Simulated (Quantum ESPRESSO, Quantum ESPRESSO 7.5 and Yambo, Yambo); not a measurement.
# ZrS2 (1T monolayer): Bethe-Salpeter spectra with Yambo

Wanted: excitons and ε₂ of ZrS2 (1T monolayer), with cost.

Main program and level: Quantum ESPRESSO 7.5 and Yambo 5.3.0; PBE and many-body steps on it, plane waves.

## 1. Set-up

The cell holds 3 atoms: 1 Zr and 2 S. Cell: a = 3.689 Å, b = 3.689 Å, c = 16.000 Å, α = 90.0°, β = 90.0°, γ = 120.0°. Vacuum lies along c.

The structure was relaxed with PBE. The runs that relaxed it are not among those shown.

## 2. Empty states on the mesh, 6×6×1 mesh, 100 bands

This step: Quantum ESPRESSO 7.5; DFT, PBE, plane waves, norm-conserving pseudopotentials.

The sums over transitions need many empty states on a uniform mesh; this step solves for them.

Input file pw.in:

```
&control
  calculation = 'nscf'
  prefix = 'x'
  outdir = 'o'
  pseudo_dir = 'pseudo'
/
&system
  ibrav = 0
  nat = 3
  ntyp = 2
  ecutwfc = 58.0
  nbnd = 100
  force_symmorphic = .true.
/
&electrons
  conv_thr = 1e-9
  electron_maxstep = 80
  diago_full_acc = .true.
  diago_thr_init = 5e-6
/
ATOMIC_SPECIES
  Zr 91.224 Zr.upf
  S 32.06 S.upf
CELL_PARAMETERS angstrom
  3.6890878886 -0.0000000002 0.0000000000
  -1.8445439442 3.1948438284 0.0000000000
  0.0000000000 0.0000000000 16.0000000000
ATOMIC_POSITIONS crystal
  Zr 0.0000000000 0.0000000000 0.5000000000
  S 0.3333333333 0.6666666667 0.5903858187
  S 0.6666666667 0.3333333333 0.4096141813
K_POINTS automatic
  6 6 1 0 0 0
```

Run with:

```console
OMP_NUM_THREADS=1 mpirun -n 8 pw.x -nk 4 -in pw.in > pw.out
```

What it wrote:

```text
Program PWSCF v.7.5 starts

     This program is part of the open-source Quantum ESPRESSO suite
     for quantum simulation of materials; please cite
         "P. Giannozzi et al., J. Phys.:Condens. Matter 21 395502 (2009);
         "P. Giannozzi et al., J. Phys.:Condens. Matter 29 465901 (2017);
         "P. Giannozzi et al., J. Chem. Phys. 152 154105 (2020);
     in publications or presentations arising from this work. More details at

     Atomic positions and unit cell read from directory:
     o/x.save/

     Message from routine setup:
[...]
k = 0.0000 0.3849 0.0000 (  9500 PWs)   bands (ev):

[...]
28.6626  28.9626  29.3586  29.4932  29.9395  30.1457  30.4806  30.6140
    30.9128  30.9634  31.2667  31.3435  31.7911  31.8580  32.3495  32.4624
    32.6390  33.0330  33.2978  33.8493

          k =-0.0000-0.5774 0.0000 (  9430 PWs)   bands (ev):

     [... further k-points ...]

     highest occupied, lowest unoccupied level (ev):    -1.6161   -0.4081

     XML data file, pseudopotentials, collected wavefunctions

=------------------------------------------------------------------------------=
   JOB DONE.
=------------------------------------------------------------------------------=
```

Elapsed: 11 s, on 8 MPI ranks of Intel Xeon Platinum 8559C (Emerald Rapids), shared host; peak memory 0.8 GiB.

This step gave:

* gap: 1.208 eV
* k of the valence top: 0, 0, 0
* k of the conduction bottom: 0, -0.5, 0
* least direct gap: 1.689 eV
* k points computed: 7
* lowest point of the top converged band, above the valence top: 34.36 eV

On this mesh the gap is 1.208 eV.

The density comes from a self-consistent run that is not shown.

## 3. Conversion and set-up

This step: Yambo 5.3.0; conversion and set-up on PBE, plane waves, norm-conserving pseudopotentials.

The states are converted to the many-body program's format and the q mesh is built.

Run with:

```console
(cd o/x.save; p2y > p2y.log; mv SAVE ../..); yambo > setup.log
```

What it wrote:

```text
 Yambo, version 5.3.0

 [02] CORE Variables Setup
 =========================

  [02.01] Unit cells
  ==================

  Cell kind             :  HCP
  Atoms in the cell     :  Zr  S
  number of Zr atoms    :  1
  number of S  atoms    :  2

  List of atomic masses
  Mass of Zr    :  91.22400
  Mass of S     :  32.06000

  List of atomic coordinates    : [cc]
  Zr1       :   0.00000   0.00000  15.11781  order 1
  S1       : -0.22259E-09   4.0249       17.851      order 2
  S2       :   3.48568   2.01246  12.38494  order 3

[...]
BZ  Q-points                                      :   36

 K/Q-points units:
 rlu = crystal or reduced units; cc = cartesian coordinates; iku = interal k-units

 Q [1]          [rlu]:  0.000000  0.000000  0.000000
 Q [2]          [rlu]:  0.95280E-17  0.16667       0.0000
 Q [3]          [rlu]:  0.19056E-16  0.33333       0.0000
 Q [4]          [rlu]: -0.28584E-16 -0.50000       0.0000
 Q [5]          [rlu]:  0.166667  0.166667  0.000000
 Q [6]          [rlu]:  0.166667  0.333333  0.000000
 Q [7]          [rlu]:  0.333333  0.333333  0.000000

  [03.01] X indexes
  =================

   [03.01.01] Sigma indexes
   ========================

 [06] Game Over & Game summary
```

## 4. Screening and self-energy, 6×6×1 mesh, 100 bands, screening to 108.8 eV

Now the one-shot GW correction: screening in the RPA, then the self-energy of the levels asked for.

This step: G0W0 on PBE, plane waves, norm-conserving pseudopotentials.

Input file gw1.in:

```
HF_and_locXC
gw0
dyson
ppa
em1d
rim_cut
rim_w
RandQpts= 3000000
RandGvec= 100 RL
CUTGeo= "slab z"
RandGvecW= 9 RL
EXXRLvcs= 58 Ry
VXCRLvcs= 232 Ry
Chimod= "HARTREE"
% BndsRnXp
 1 | 100 |
%
NGsBlkXp= 8 Ry
% LongDrXp
 1 | 1 | 0 |
%
% GbndRnge
 1 | 100 |
%
DysSolver= "n"
ExtendOut
PPAPntXp= 27.21138 eV
% QPkrange
 1 | 1 | 11 | 14 |
 4 | 4 | 11 | 14 |
%
```

Run with:

```console
OMP_NUM_THREADS=2 mpirun -n 4 yambo -F gw1.in -J gw1 -C gw1 > gw1.log
```

What it wrote:

```text
 Yambo, version 5.3.0

 [02] CORE Variables Setup
 =========================

  [... cell, symmetries and grids as in the set-up ...]

  [02.05] Energies & Occupations
  ==============================

  [X] === General ===
  [X] Electronic Temperature                        :  0.000000  0.000000 [eV K]
  [X] Bosonic    Temperature                        :  0.000000  0.000000 [eV K]
  [X] Finite Temperature mode                       : no
  [X] El. density                                   :  0.12727E+24 [cm-3]
[...]
QP @ state[ 1 ] b range                          :  11  14
  QP @ state[ 2 ] K range                          :   4   4
  QP @ state[ 2 ] b range                          :  11  14
  GF energies kind                                 : Perdew, Burke & Ernzerhof(X)+Perdew, Burke & Ernzerhof(C)
  GF WF`s kind                                     : Perdew, Burke & Ernzerhof(X)+Perdew, Burke & Ernzerhof(C)
  Xs energies kind                                 : Perdew, Burke & Ernzerhof(X)+Perdew, Burke & Ernzerhof(C)
  Xs WF`s kind                                     : Perdew, Burke & Ernzerhof(X)+Perdew, Burke & Ernzerhof(C)

 [14] Game Over & Game summary
```

This step gave:

| Property | Result |
| --- | --- |
| G0W0 gap on the points computed | 2.707 eV |
| starting gap on the mesh | 1.208 eV |
| k of the valence top | 0, 0, 0 |
| k of the conduction bottom | 0, -0.5, 0 |
| least direct G0W0 gap on the computed points | 3.399 eV |

The gap on the mesh goes from 1.21 eV to 2.71 eV, a correction of +1.50 eV.

The gap opens by 1.499 eV; the next steps shift the empty bands rigidly by 1.710 eV, the correction at the start's least direct gap. The exciton steps add spin-orbit coupling, which this shift does not hold.

## 5. Empty states on the mesh, 6×6×1 mesh, 68 bands

This step: Quantum ESPRESSO 7.5; DFT, PBE with spin-orbit coupling, plane waves, norm-conserving pseudopotentials.

Changes to pw.in since step 2:

```diff
@@ -11,4 +11,6 @@
   ecutwfc = 58.0
-  nbnd = 100
+  nbnd = 68
   force_symmorphic = .true.
+  noncolin = .true.
+  lspinorb = .true.
 /
```

Run with:

```console
OMP_NUM_THREADS=1 mpirun -n 8 pw.x -nk 4 -in pw.in > pw.out
```

What it wrote:

```text
[banner, memory and clock lines left out]
Program PWSCF v.7.5 starts

     Atomic positions and unit cell read from directory:
     o/x.save/

     Message from routine setup:
     using ibrav=0 with symmetry is DISCOURAGED, use correct ibrav instead

     bravais-lattice index     =            0
     lattice parameter (alat)  =       6.9714  a.u.
     unit-cell volume          =    1272.5804 (a.u.)^3
     number of atoms/cell      =            3
     number of atomic types    =            2
     number of electrons       =        24.00
[...]
12.9286  12.9287  14.5278  14.5278

          k = 0.0000 0.1925 0.0000 (  9531 PWs)   bands (ev):

[...]
13.5490  13.5490  14.2048  14.2052

          k = 0.0000 0.3849 0.0000 (  9500 PWs)   bands (ev):

[...]
9.4173   9.4173   9.7115   9.7115   9.7708   9.7708   9.9776   9.9776
    10.9232  10.9232  11.4219  11.4219  11.6674  11.6674  11.7839  11.7839
    11.8181  11.8181  13.0336  13.0337

          k =-0.0000-0.5774 0.0000 (  9430 PWs)   bands (ev):

     [... further k-points ...]

     highest occupied, lowest unoccupied level (ev):    -1.5720   -0.4061

     XML data file, pseudopotentials, collected wavefunctions
```

Elapsed: 14 s, on 8 MPI ranks; peak memory 1 GiB; 1.9 min of CPU time.

This step gave:

| Item | Value |
| --- | --- |
| gap | 1.166 eV |
| k of the valence top | 0, 0, 0 |
| k of the conduction bottom | 0, -0.5, 0 |
| least direct gap | 1.645 eV |
| k points computed | 7 |
| lowest point of the top converged band, above the valence top | 13.26 eV |

On this mesh the gap is 1.166 eV.

The density comes from a self-consistent run that is not shown, made with spin-orbit coupling and fully relativistic files.

## 6. Conversion and set-up

This step: Yambo 5.3.0; conversion and set-up on PBE with spin-orbit coupling, plane waves, norm-conserving pseudopotentials.

Run with:

```console
(cd o/x.save; p2y > p2y.log; mv SAVE ../..); yambo > setup.log
```

What it wrote:

```text
 Yambo, version 5.3.0

 [02] CORE Variables Setup
 =========================

  [02.01] Unit cells
  ==================

  Cell kind             :  HCP
  Atoms in the cell     :  Zr  S
  number of Zr atoms    :  1
  number of S  atoms    :  2

  List of atomic masses
  Mass of Zr    :  91.22400
  Mass of S     :  32.06000

  List of atomic coordinates    : [cc]
  Zr1       :   0.00000   0.00000  15.11781  order 1
  S1       : -0.22259E-09   4.0249       17.851      order 2
  S2       :   3.48568   2.01246  12.38494  order 3

[...]
BZ  Q-points                                      :   36

 K/Q-points units:
 rlu = crystal or reduced units; cc = cartesian coordinates; iku = interal k-units

 Q [1]          [rlu]:  0.000000  0.000000  0.000000
 Q [2]          [rlu]:  0.95280E-17  0.16667       0.0000
 Q [3]          [rlu]:  0.19056E-16  0.33333       0.0000
 Q [4]          [rlu]: -0.28584E-16 -0.50000       0.0000
 Q [5]          [rlu]:  0.166667  0.166667  0.000000
 Q [6]          [rlu]:  0.166667  0.333333  0.000000
 Q [7]          [rlu]:  0.333333  0.333333  0.000000

  [03.01] X indexes
  =================

   [03.01.01] Sigma indexes
   ========================

 [06] Game Over & Game summary
```

(Part 1 of 4 ends here.)

[Paths, hosts, dates, memory and timing lines, banners, echoed tables and standing remarks are left out of the program output.]

[Logs are printed without paths, hosts, clocks, repeated set-up lines and the standing remarks that a program may print on its own settings, such as how far it seeks lower states.]

[Runs of the session that timed out or met a known fault of the program may be left out.]

[Hosts, paths, dates, database ids (printed as entryN), source tags and the programs' standing remarks are cut or masked in the printed files.]
